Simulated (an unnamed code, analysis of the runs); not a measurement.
# Scatterers in a linear Co chain, part 3 of 5

Which defect blocks the current most, and in which spin?

unnamed code; DFT RPBE, plane waves, PAW; relaxation of a chain's period (the session's first sound run).

So far, conductance of the junction (G₀): step 4 (the open system, 14 atoms) 2.44. Also absolute moment (μB): step 2 (relaxing the period) 2.30; step 3 (channels of the lead, other starting moments, k-mesh 1×1×36) 2.30.

## (5) Conductance and thermopower from T(E), 14 atoms

This step: Landauer integrals over the computed T(E), interpolated linearly between its energies (analysis of the runs above).

Conductance and thermopower are moments of T(E) over the thermal window; sliding the window along E stands for a gate that leaves T(E) rigid.

Numbers from this step:

```
conductance at 300 K, interpolated from T(E) : 2.444 G₀
thermopower at 300 K                         : -0.03148 μV/K
Lorenz number over L0                        : 1.000
spin polarisation of the transmission        : -59.17 %
```

T(E) held rigid; rough near sharp steps of T(E). The conductance at 300 K by shift of the leads' level:

```tsv
shift of the leads' level (eV)	conductance at 300 K (G₀)
-1.6	2.37
-1.4	2.76
-1.2	2.54
-1.0	1.91
-0.8	2.27
-0.6	2.08
-0.4	2.36
-0.2	2.44
0.0	2.44
0.2	2.46
0.4	2.46
0.6	2.44
0.8	2.10
1.0	2.10
1.2	1.00
1.4	0.990
1.6	0.991
```

T(E) held rigid; rough near sharp steps of T(E). Table of thermopower at 300 K by shift of the leads' level:

```tsv
shift of the leads' level (eV)	thermopower at 300 K (μV/K)
-1.65	-7.58
-1.55	-3.01
-1.40	-7.11
-1.30	1.53
-1.20	14.8
-1.10	13.3
-0.95	-2.31
-0.85	-10.5
-0.75	-1.37
-0.65	7.72
-0.50	-8.93
-0.40	-3.83
-0.30	-1.10
-0.15	-0.0186
-0.05	0.0446
0.05	-0.129
0.15	-0.255
0.30	-0.111
0.40	0.113
0.50	0.368
0.65	2.45
0.75	8.83
0.85	-3.44
0.95	3.06
1.10	42.6
1.20	6.95
1.30	0.0591
1.40	-0.0820
1.55	-0.00824
1.65	0.0422
```

The two levels move by half the bias each and T(E) is held rigid. Table of current from the zero-bias T(E) by bias:

```tsv
bias (V)	current from the zero-bias T(E) (μA)
0.000	0
0.100	18.9
0.200	37.9
0.300	56.9
0.400	75.8
0.500	94.8
0.600	114
0.700	133
0.800	151
0.900	170
1.000	188
1.100	206
1.200	223
1.300	241
1.400	259
1.500	277
1.600	294
1.700	311
1.800	327
1.900	343
2.000	359
```

By hand, Mott's formula: S = −(π²k²T/3e) d ln T/dE, and π²k²T/3e = 7.33 μV/K × eV at 300 K. The computed T is 4.89 at -0.075 eV and 4.89 at +0.065 eV (both spins added), so d ln T/dE ≈ 0.00192 per eV and S ≈ -0.0141 μV/K, against -0.0315 from the integrals.

The thermopower is -0.0315 μV/K. The Lorenz ratio is 1.00, where the Wiedemann-Franz law gives 1. Moving the level by up to 0.1 eV either way gives -0.21 to 0.060 μV/K.

## (6) Relaxation of the scattering region, 15 atoms

This step: DFT RPBE, plane waves, PAW; relaxation of a junction in a chain, ends held (unnamed code).

System of this step: linear Co chain, H set into the chain. The cell holds 15 atoms: 14 Co and 1 H. Cell: a = 7.500 Å, b = 7.500 Å, c = 32.304 Å, α = 90.0°, β = 90.0°, γ = 90.0°. Regions: held atoms, 7 atoms (7 Co); free atoms, 8 atoms (7 Co and 1 H). Vacuum lies along a and b. The structure's axis is c.

8 atoms at the defect are free to relax, while 7 stay where the perfect chain has them, so that the ends still repeat as a lead.

input.yaml

```yaml
crystal:
  lattice:
    - [7.5, 0.0, 0.0]
    - [0.0, 7.5, 0.0]
    - [0.0, 0.0, 32.3043639821]
  atoms:
    - { symbol: Co, position: [0.5, 0.5, 0.0], spin: 2.1 }
    - { symbol: Co, position: [0.5, 0.5, 0.070014786], spin: 2.1 }
    - { symbol: Co, position: [0.5, 0.5, 0.140029573], spin: 2.1 }
    - { symbol: Co, position: [0.5, 0.5, 0.210044359], spin: 2.1 }
    - { symbol: Co, position: [0.5, 0.5, 0.280059145], spin: 2.1 }
    - { symbol: Co, position: [0.5, 0.5, 0.350073932], spin: 2.1 }
    - { symbol: Co, position: [0.5, 0.5, 0.420088718], spin: 2.1 }
    - { symbol: Co, position: [0.5, 0.5, 0.490103504], spin: 2.1 }
    - { symbol: Co, position: [0.5, 0.5, 0.579911282], spin: 2.1 }
    - { symbol: Co, position: [0.5, 0.5, 0.649926068], spin: 2.1 }
    - { symbol: Co, position: [0.5, 0.5, 0.719940855], spin: 2.1 }
    - { symbol: Co, position: [0.5, 0.5, 0.789955641], spin: 2.1 }
    - { symbol: Co, position: [0.5, 0.5, 0.859970427], spin: 2.1 }
    - { symbol: Co, position: [0.5, 0.5, 0.929985214], spin: 2.1 }
    - { symbol: H, position: [0.5, 0.5, 0.536273737] }
magnetization:
  spin_polarized: true
kpoints:
  mp_grid: { grid: [1, 1, 2] }
scf:
  occupations: { method: fermi_dirac, width: 0.05 }
hamiltonian:
  xc: rpbe
relax:
  constraints: [{ sites: [0, 1, 2, 3, 11, 12, 13] }]
  f_tol: 0.03
  max_steps: 40
```

Run with:

```sh
dft run input.yaml --threads 4 --pin off --max-ram 8192MiB --backend cpu --events-out ev --progress --plain --runs-dir out
```

Numbers of over 12 decimals in the logs are rounded to 6 here.

Log:

```text
[...]
Crystal: 15 atoms, lattice volume = 1817.120 Å³
Basis set: ecut = 420 eV, 35539 PW (Γ), exchange–correlation on 108×108×432 points (8 copies of the dense FFT grid, shifted against one another)
Bands: 162, of which v1, the nominal top of the filled ones, is band 120 counted from 1 (119 counted from 0)
Symmetry: 8 space group operations
[...]
k-points: 2
[...]
Starting moments: Σ|m| = 29.4 μB on 14 of 15 sites
[...]
SCF iter   1: F=—  HF=-71795.969105 eV  |F-HF|=—  |Δ(HF+E_count)|=         —  Δρ=3.13e-2 (↑3.13e-2 ↓1.05e-2)  dr2=2.27e1  dr2_m=4.05e0  M=32.905 μB ∫|m|=33.017 μB  β_m=0.30  ethr=3.10e-3  ⟨swp⟩=8.8  Hψ=2849  notcnv=0  defer=1
[...]
SCF iter  19: F=-71811.973430 eV  HF=-71811.973433 eV  |F-HF|=2.78e-6  |Δ(HF+E_count)|=   2.70e-5  Δρ=3.37e-5 (↑1.55e-5 ↓3.37e-5)  dr2=1.21e-5  dr2_m=7.08e-6  M=31.384 μB ∫|m|=31.988 μB  ethr=3.94e-9  ⟨swp⟩=2.0  Hψ=2162  notcnv=0
SCF 1 converged in 19 iterations: F = -71811.973430 eV  dr2 = 1.21e-5
[...]
relax step   1: F+E_penalty+E_count = -71811.97343013 eV  Δ(F+E_penalty+E_count) = +0.000e0 eV  max|allowed force component| = 3.074e0 eV/Å  Δτ_max = 0.0000 Å  (19 SCF iters, dr2 threshold 2.25e-5 eV, accepted)
[...]
SCF iter   6: F=-71812.221538 eV  HF=-71812.221582 eV  |F-HF|=4.35e-5  |Δ(HF+E_count)|=   5.09e-5  Δρ=5.04e-5 (↑1.18e-5 ↓5.04e-5)  dr2=4.60e-5  dr2_m=9.17e-6  M=31.435 μB ∫|m|=32.047 μB  ethr=3.00e-8  ⟨swp⟩=2.5  Hψ=2008  notcnv=0
SCF 2 converged in 6 iterations: F = -71812.221538 eV  dr2 = 4.60e-5
relax step   2: F+E_penalty+E_count = -71812.22153826 eV  Δ(F+E_penalty+E_count) = -2.481e-1 eV  max|allowed force component| = 1.877e0 eV/Å  Δτ_max = 0.0745 Å  (6 SCF iters, dr2 threshold 1.00e-4 eV, accepted)
SCF iter   1: F=—  HF=-71812.283200 eV  |F-HF|=—  |Δ(HF+E_count)|=         —  Δρ=4.57e-3 (↑3.42e-3 ↓4.57e-3)  dr2=1.66e-1  dr2_m=2.05e-1  M=31.529 μB ∫|m|=32.166 μB  β_m=0.30  ethr=5.48e-4  ⟨swp⟩=5.5  Hψ=1943  notcnv=0  defer=72
[...]
SCF iter   8: F=-71812.414949 eV  HF=-71812.414970 eV  |F-HF|=2.14e-5  |Δ(HF+E_count)|=   2.29e-7  Δρ=3.50e-5 (↑6.90e-6 ↓3.50e-5)  dr2=2.44e-5  dr2_m=4.44e-6  M=31.521 μB ∫|m|=32.157 μB  ethr=2.28e-8  ⟨swp⟩=1.0  Hψ=1787  notcnv=0
SCF 3 converged in 8 iterations: F = -71812.414949 eV  dr2 = 2.44e-5
[...]
relax step   3: F+E_penalty+E_count = -71812.41494913 eV  Δ(F+E_penalty+E_count) = -1.934e-1 eV  max|allowed force component| = 2.751e-1 eV/Å  Δτ_max = 0.1308 Å  (8 SCF iters, dr2 threshold 1.00e-4 eV, accepted)
[...]
relax step   4: F+E_penalty+E_count = -71812.42224592 eV  Δ(F+E_penalty+E_count) = -7.297e-3 eV  max|allowed force component| = 4.774e-2 eV/Å  Δτ_max = 0.0300 Å  (8 SCF iters, dr2 threshold 4.73e-6 eV, accepted)
[...]
relax step   5: F+E_penalty+E_count = -71812.42254949 eV  Δ(F+E_penalty+E_count) = -3.036e-4 eV  max|allowed force component| = 3.953e-2 eV/Å  Δτ_max = 0.0074 Å  (10 SCF iters, accepted)
SCF iter   1: F=—  HF=-71812.423488 eV  |F-HF|=—  |Δ(HF+E_count)|=         —  Δρ=1.18e-4 (↑9.23e-5 ↓1.18e-4)  dr2=1.15e-4  dr2_m=1.44e-4  M=31.539 μB ∫|m|=32.181 μB  β_m=0.65  ethr=8.24e-7  ⟨swp⟩=3.2  Hψ=1299  notcnv=0  defer=74
[...]
SCF iter   7: F=-71812.422649 eV  HF=-71812.422649 eV  |F-HF|=7.90e-8  |Δ(HF+E_count)|=   5.82e-9  Δρ=1.95e-6 (↑8.81e-7 ↓1.95e-6)  dr2=8.76e-8  dr2_m=1.20e-8  M=31.539 μB ∫|m|=32.180 μB  ethr=2.83e-11  ⟨swp⟩=2.0  Hψ=2254  notcnv=0
SCF 6 converged in 7 iterations: F = -71812.422649 eV  dr2 = 8.76e-8
relax step   6: F+E_penalty+E_count = -71812.42264854 eV  Δ(F+E_penalty+E_count) = -9.906e-5 eV  max|allowed force component| = 2.177e-3 eV/Å  Δτ_max = 0.0025 Å  (7 SCF iters, accepted)
SCF converged after 7 iterations
Magnetization: 31.5389 μB (135.2694 up, 103.7306 down)
Absolute magnetization: 32.1812 μB (∫|ρ↑−ρ↓|, with the PAW one-centre terms)
[...]
Per-site moments (μB) at R_I (Å): [(2.106870, 0.932986), (2.108991, 0.932986), (2.078547, 0.932986), (2.085423, 0.902036), (2.073222, 0.902036), (2.043060, 0.924619), (2.113224, 0.879940), (1.767597, 0.680454), (1.769965, 0.680533), (2.109120, 0.878876), (2.039611, 0.912535), (2.082608, 0.912535), (2.109760, 0.932986), (2.084702, 0.932986), (-0.014037, 0.680454)]
Free energy (F): -71812.422649 eV
[...]
Internal energy: -71812.316634 eV  (E = F + TS)
E sigma→0 (E₀):  -71812.369641 eV
Entropy (-TS):   -0.106015 eV (-7.068 meV/atom)
Fermi energy:    -2.272129 eV
[...]
--- Forces (eV/Å), atoms counted from 1 ---
  atom   1  Co    -0.00000000     0.00000000     0.15144838
  atom   2  Co     0.00000000     0.00000000    -0.13475991
  atom   3  Co    -0.00000000     0.00000000    -0.10231358
  atom   4  Co    -0.00000000     0.00000000    -0.12283977
  atom   5  Co     0.00000000     0.00000000     0.00027787
  atom   6  Co    -0.00000000     0.00000000     0.00040268
  atom   7  Co     0.00000000     0.00000000    -0.00090736
  atom   8  Co     0.00000000     0.00000000    -0.00149371
  atom   9  Co    -0.00000000     0.00000000    -0.00217739
  atom  10  Co     0.00000000     0.00000000    -0.00161202
  atom  11  Co    -0.00000000     0.00000000     0.00111793
  atom  12  Co     0.00000000     0.00000000     0.30836261
  atom  13  Co     0.00000000     0.00000000    -0.06267252
  atom  14  Co    -0.00000000     0.00000000    -0.03476495
  atom  15  H      0.00000000     0.00000000     0.00195356
  max |Σ_I F_I| component: 2.18e-5 eV/Å
--- Relaxed structure (6 steps of the walk, 6 accepted, 0 SCFs on fresh bases) ---
  F+E_penalty+E_count = -71812.42264854 eV   max|allowed force component| = 2.177e-3 eV/Å
  atoms:
    - { symbol: Co, position: [0.5, 0.5, 0.0] }
    - { symbol: Co, position: [0.5, 0.5, 0.070015] }
    - { symbol: Co, position: [0.5, 0.5, 0.140029573] }
    - { symbol: Co, position: [0.5, 0.5, 0.210044] }
    - { symbol: Co, position: [0.5, 0.5, 0.277737] }
    - { symbol: Co, position: [0.5, 0.5, 0.347123] }
    - { symbol: Co, position: [0.5, 0.5, 0.417035] }
    - { symbol: Co, position: [0.5, 0.5, 0.483069] }
    - { symbol: Co, position: [0.5, 0.5, 0.585203] }
    - { symbol: Co, position: [0.5, 0.5, 0.651157] }
    - { symbol: Co, position: [0.5, 0.5, 0.721476] }
    - { symbol: Co, position: [0.5, 0.5, 0.789956] }
    - { symbol: Co, position: [0.5, 0.5, 0.859970] }
    - { symbol: Co, position: [0.5, 0.5, 0.929985] }
    - { symbol: H, position: [0.5, 0.5, 0.534133] }
```

Wall time 78 s (4 threads of INTEL XEON PLATINUM 8581C at 2.30GHz (Emerald Rapids), shared host); peak memory 4.6 GiB; 4.8 min of CPU time.

Step by step:

```tsv
step	energy less that of the first step (eV)	largest force component (eV/Å)
1	0.0000	3.0745
2	-0.2481	1.8766
3	-0.4415	0.2751
4	-0.4488	0.0477
5	-0.4491	0.0395
6	-0.4492	0.0022
```

Forces are held to the 8 operations that the run works with; a distortion that breaks them can't arise in this run.

The atoms that moved most (Å):

```tsv
atom	dx	dy	dz	length
Co8	0.000	0.000	-0.227	0.227
Co9	0.000	0.000	0.171	0.171
Co7	0.000	0.000	-0.099	0.099
Co6	0.000	0.000	-0.095	0.095
Co5	0.000	0.000	-0.075	0.075
H15	0.000	0.000	-0.069	0.069
Co11	0.000	0.000	0.050	0.050
Co10	0.000	0.000	0.040	0.040
```

This step gave:

| Quantity | Value |
| --- | --- |
| energy at zero smearing | -71812.3696 eV |
| absolute moment | 32.18 μB |

Site moment by atom:

```tsv
atom	site moment (μB)
Co1	2.11
Co2	2.11
Co3	2.08
Co4	2.09
Co5	2.07
Co6	2.04
Co7	2.11
Co8	1.77
Co9	1.77
Co10	2.11
Co11	2.04
Co12	2.08
Co13	2.11
Co14	2.08
H15	-0.01
```

The largest force component on a free atom ends at 0.002 eV/Å, under the limit of 0.03. H ends nearest to Co at 1.65 Å and Co at 1.65 Å.

## (7) The open system, 15 atoms

This step: DFT RPBE, plane waves, PAW; transmission of a junction in a chain (unnamed code).

The transmission is computed for this geometry in the same way.

input.yaml

```yaml
crystal:
  lattice:
    - [7.5, 0.0, 0.0]
    - [0.0, 7.5, 0.0]
    - [0.0, 0.0, 32.3043639821]
  atoms:
    - { symbol: Co, position: [0.5, 0.5, 0.0], spin: 2.1 }
    - { symbol: Co, position: [0.5, 0.5, 0.070014786], spin: 2.1 }
    - { symbol: Co, position: [0.5, 0.5, 0.140029573], spin: 2.1 }
    - { symbol: Co, position: [0.5, 0.5, 0.210044359], spin: 2.1 }
    - { symbol: Co, position: [0.5, 0.5, 0.2777365416], spin: 2.07 }
    - { symbol: Co, position: [0.5, 0.5, 0.3471234381], spin: 2.04 }
    - { symbol: Co, position: [0.5, 0.5, 0.4170352493], spin: 2.11 }
    - { symbol: Co, position: [0.5, 0.5, 0.4830693268], spin: 1.77 }
    - { symbol: Co, position: [0.5, 0.5, 0.5852029684], spin: 1.77 }
    - { symbol: Co, position: [0.5, 0.5, 0.651157153], spin: 2.11 }
    - { symbol: Co, position: [0.5, 0.5, 0.7214755609], spin: 2.04 }
    - { symbol: Co, position: [0.5, 0.5, 0.789955641], spin: 2.1 }
    - { symbol: Co, position: [0.5, 0.5, 0.859970427], spin: 2.1 }
    - { symbol: Co, position: [0.5, 0.5, 0.929985214], spin: 2.1 }
    - { symbol: H, position: [0.5, 0.5, 0.5341332167] }
magnetization:
  spin_polarized: true
kpoints:
  mp_grid: { grid: [1, 1, 4] }
scf:
  occupations: { method: fermi_dirac, width: 0.05 }
hamiltonian:
  xc: rpbe
output:
  transmission:
    e_range: [-2, 2]
    de: 0.035
    kmesh: [1, 1]
    reduced_basis: true
    leads: [[13, 0]]
  dos: { projected: true, e_range: [-4, 3] }
  write_potential: true
  write_density: true
  volumetric_format: npy
```

Log:

```text
[...]
Crystal: 15 atoms, lattice volume = 1817.120 Å³
Basis set: ecut = 420 eV, 35539 PW (Γ)
Bands: 161, of which v1, the nominal top of the filled ones, is band 120 counted from 1 (119 counted from 0)
Symmetry: 8 space group operations
[...]
k-points: 3 of 4 (time reversal used)
[...]
Starting moments: Σ|m| = 28.61 μB on 14 of 15 sites
[...]
SCF iter   1: F=—  HF=-71797.352988 eV  |F-HF|=—  |Δ(HF+E_count)|=         —  Δρ=3.42e-2 (↑3.42e-2 ↓1.19e-2)  dr2=2.16e1  dr2_m=6.30e0  M=33.010 μB ∫|m|=33.208 μB  β_m=0.30  ethr=3.10e-3  ⟨swp⟩=7.8  Hψ=4017  notcnv=0  defer=11
[...]
SCF iter  18: F=-71812.398352 eV  HF=-71812.398353 eV  |F-HF|=2.83e-8  |Δ(HF+E_count)|=   7.84e-9  Δρ=1.24e-6 (↑3.12e-7 ↓1.24e-6)  dr2=3.13e-8  dr2_m=5.68e-9  M=31.328 μB ∫|m|=32.044 μB  ethr=4.18e-11  ⟨swp⟩=14.2  Hψ=4177  notcnv=0
SCF 1 converged in 18 iterations: F = -71812.398352 eV  dr2 = 3.13e-8
[...]
transmission: 80 of 480 steps passed
transmission: 120 of 480 steps passed
[...]
transmission: 480 of 480 steps passed
Symmetry: 4 space group operations
[...]
SCF iter  21: F=-71812.432644 eV  HF=-71812.432644 eV  |F-HF|=2.82e-9  |Δ(HF+E_count)|=  1.46e-11  Δρ=1.77e-7 (↑7.79e-8 ↓1.77e-7)  dr2=3.02e-9  dr2_m=1.40e-10  M=31.320 μB ∫|m|=32.049 μB  ethr=1.25e-12  ⟨swp⟩=1.0  Hψ=2727  notcnv=0
SCF 2 converged in 21 iterations: F = -71812.432644 eV  dr2 = 3.02e-9
[...]
SCF iter   2: F=-71812.432644 eV  HF=-71812.432644 eV  |F-HF|=2.21e-9  |Δ(HF+E_count)|=  5.82e-11  Δρ=1.69e-7 (↑6.73e-8 ↓1.69e-7)  dr2=2.35e-9  dr2_m=1.11e-10  M=31.320 μB ∫|m|=32.049 μB  ethr=1.26e-12  ⟨swp⟩=7.5  Hψ=2990  notcnv=0
SCF 3 converged in 2 iterations: F = -71812.432644 eV  dr2 = 2.35e-9
transmission: 80 of 480 steps passed
transmission: 120 of 480 steps passed
[...]
transmission: 480 of 480 steps passed
[...]
SCF iter   4: F=—  HF=-71812.432229 eV  |F-HF|=—  |Δ(HF+E_count)|=   2.20e-3  Δρ=1.10e-4 (↑2.74e-5 ↓1.10e-4)  dr2=9.41e-4  dr2_m=4.68e-5  M=31.318 μB ∫|m|=32.045 μB  ethr=4.18e-7  ⟨swp⟩=1.0  Hψ=2748  notcnv=0
[...]
SCF converged after 2 iterations
Stability not told: the SCF's own minimisation came to no verdict on its close; the lowest value that the minimisation read is 2.6e-2 (residual 1.6e-1): no lower mode is shown, and none is ruled out
Magnetization: 31.3196 μB (135.1598 up, 103.8402 down)
Absolute magnetization: 32.0498 μB (∫|ρ↑−ρ↓|, with the PAW one-centre terms)
[...]
Per-site moments (μB) at R_I (Å): [(2.101473, 0.932986), (2.103532, 0.932986), (2.071680, 0.932986), (2.081251, 0.902036), (2.067108, 0.902036), (2.037579, 0.924619), (2.108833, 0.879940), (1.762697, 0.680454), (1.764953, 0.680533), (2.104826, 0.878876), (2.034136, 0.912535), (2.076239, 0.912535), (2.105053, 0.932986), (2.077861, 0.932986), (-0.014360, 0.680454)]
Free energy (F): -71812.432644 eV
[...]
Internal energy: -71812.336764 eV  (E = F + TS)
E sigma→0 (E₀):  -71812.384704 eV
Entropy (-TS):   -0.095881 eV (-6.392 meV/atom)
Fermi energy:    -2.257297 eV
[...]
--- Band table (eV; the first three rows and the last of 6) ---
  k-point 0 ↑: bands = [... 116 lower, -3.9078, -3.9021, -3.8946, -3.8900, -3.8750, -3.8750, -3.7323, -3.7114, ... 37 higher]
  k-point 1 ↑: bands = [... 116 lower, -3.9078, -3.9021, -3.8946, -3.8900, -3.8496, -3.8496, -3.8033, -3.6706, ... 37 higher]
  k-point 2 ↑: bands = [... 116 lower, -3.9078, -3.9021, -3.8946, -3.8900, -3.8256, -3.8256, -3.8132, -3.6825, ... 37 higher]
  k-point 2 ↓: bands = [... 116 lower, -1.6254, -1.6135, -1.5572, -1.5415, -1.5339, -1.5263, -1.5064, -1.5004, ... 37 higher]
--- Transmission ---
  basis      : 497 plane waves across, 40 finite elements along
  points     : 1, standing for a mesh of 1 x 1
[...]
filled         : 9.3 meV over the level at which it is neutral
    channels       : 1.000000e0 up, 4.000000e0 down
[...]
junction   : crystal 0 to crystal 0, 0.44 to 30.48 Å
    transmission   : 5.025758e-1 up, 7.254423e-1 down
[...]
conductance    : 8.5198e13 S/m² at 300 K (8.5249e13 on every other energy)
[...]
resistance     : 7.5980e-3 Ω µm² beyond half of each lead's own
```

Wall time 14 min (4 threads); peak memory 5.6 GiB; 52 min of CPU time.

This step gave:

```yaml
energy_at_zero_smearing: -71812.3847 eV
total_moment: 31.32 μB
absolute_moment: 32.05 μB
transmission_at_the_energy_nearest_the_fermi_level_spin_up: 0.5026
transmission_at_the_energy_nearest_the_fermi_level_spin_down: 0.7254
step_of_the_lead_s_hamiltonian: 32.8 meV
conductance_of_the_junction: 0.6185 G₀
```

Transmission against energy, zero at the Fermi level:

```tsv
energy (eV)	spin up	spin down
-2.000	1.13	0.362
-1.895	1.53	0.364
-1.790	1.27	0.375
-1.615	1.10	0.406
-1.405	1.06	0.649
-1.195	0.888	0.538
-0.985	0.578	0.595
-0.810	0.557	0.517
-0.600	0.529	0.552
-0.390	0.507	0.590
-0.215	0.499	0.633
-0.005	0.503	0.725
0.205	0.513	1.02
0.415	0.522	1.57
0.450	0.523	1.58
0.590	0.524	1.25
0.800	0.516	1.02
1.010	0.501	0.983
1.185	0.484	0.441
1.395	0.461	0.390
1.605	0.438	0.369
1.815	0.415	0.348
```

Open channels of the lead against energy, zero at the Fermi level:

```tsv
energy (eV)	spin up	spin down
-2.000	5	1
-1.895	5	1
-1.790	5	1
-1.685	5	1
-1.615	5	1
-1.510	5	1
-1.405	4	3
-1.300	4	3
-1.195	3	3
-1.090	1	3
-0.985	1	3
-0.915	1	3
-0.810	1	5
-0.705	1	5
-0.600	1	5
-0.495	1	5
-0.390	1	5
-0.285	1	5
-0.215	1	4
-0.110	1	4
-0.005	1	4
0.100	1	4
0.205	1	4
0.310	1	4
0.415	1	5
0.485	1	5
0.590	1	5
0.695	1	5
0.800	1	5
0.905	1	5
1.010	1	5
1.115	1	1
1.185	1	1
1.290	1	1
1.395	1	1
1.500	1	1
1.605	1	1
1.710	1	1
1.815	1	1
1.885	1	1
```

Projected DOS an atom over height of the atomic layer and energy from the Fermi level. Layers: Co Co Co Co Co Co Co Co H Co Co Co Co Co Co (hydrogen named only where alone); broadened by a Gaussian of 0.15 eV, since few k-points sample the long cell.

Ten even steps from '_' (0.06 states/eV) to '@' (4.58 states/eV), each cell a mean:
```
______________________________
::::--::----....__....----::--
****##****%%----__----%%##**##
**++==++++==####__####==++++++
::::::::::..====__====..::::::
::::::::::::..::__--....::::..
....::....::__::__::__::::..::
++==++==--**..--__::..**==++++
%%%%**%%**##++##__**++##**@@**
====++++++==##**__**##========
++++++++**++++--__--++++##++++
##**##++****##++__++####**++%%
%%%%@@%%%%@@%%%%__%%%%@@%%%%@@
++**++****==%%@@__@@%%==++**++
--------------==__====--------
----::--::==..--__::..==::--::
++++##==++##::--__--::##++++##
####++****--****__****==##****
====--====::##--__--##::====--
::::::----::**::__::**--::::::
______........______..____..__
______________________________
```
Columns: height of the atomic layer (Å) from 0 to 30.0 (not evenly spaced); rows upwards: energy from the Fermi level (eV) from -3.98 to 1.47.

The conductance is 0.619 G₀, with 1 spin-up and 4 spin-down channels open in the lead. The lead's Hamiltonian steps by 32.8 meV, which the program calls too much for a lead.

[end of part 3 of 5]

[Logs are printed without paths, hosts, clocks, repeated set-up lines and the standing remarks that a program may print on its own settings, such as how far it seeks lower states.]

[Hosts, paths, dates, database ids (printed as entryN), source tags and the programs' standing remarks are cut or masked in the printed files.]
